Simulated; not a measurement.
Computed results, one entry a study.

```json
{"subject": "Phonons of Al-Au stack of (100) layers", "lattice_ang": [[2.8342, -0.0, 0.0], [-0.0, 2.8342, -0.0], [0.0, -0.0, 27.88]], "atoms": [["Al", 0.0, 1.0, 0.2018], ["Au", 0.5, 0.5, 0.2659]], "method": "DFT PBEsol, scalar-relativistic, plane waves, PAW; PAW set soft_1", "program": "unnamed code", "settings_of_one_run": "cutoff 420 eV, 8×8×1 k-mesh, Methfessel-Paxton occupations, smearing width 0.2 eV, 2×2×1 q-mesh, PAW set soft 1", "cost": "7 runs, 66 s in all on 8 threads of Arm Neoverse V2, shared host (the runs of this entry)", "notes": "Values taken over the cell’s volume include its vacuum. The program’s warnings: vibrations at or below zero. No spin–orbit coupling, which matters for Au. The structure is a hand-built model. The structure was built by hand as an ordered model, and its stability against other phases was not tested.", "results": {"phonon_run_of_the_rows_without_a_label_of_their_own": "PBEsol, q 2×2×1, k 8×8×1", "softest_mode_on_the_q_mesh": "40.5 cm⁻¹ at q = (0, 0.5, 0)", "highest_frequency_solved_or_plainly_interpolated": "329 cm⁻¹"}}
```

[Logs are printed without paths, hosts, clocks, repeated set-up lines and the standing remarks that a program may print on its own settings, such as how far it seeks lower states.]

[Hosts, paths, dates, database ids (printed as entryN), source tags and the programs' standing remarks are cut or masked in the printed files.]
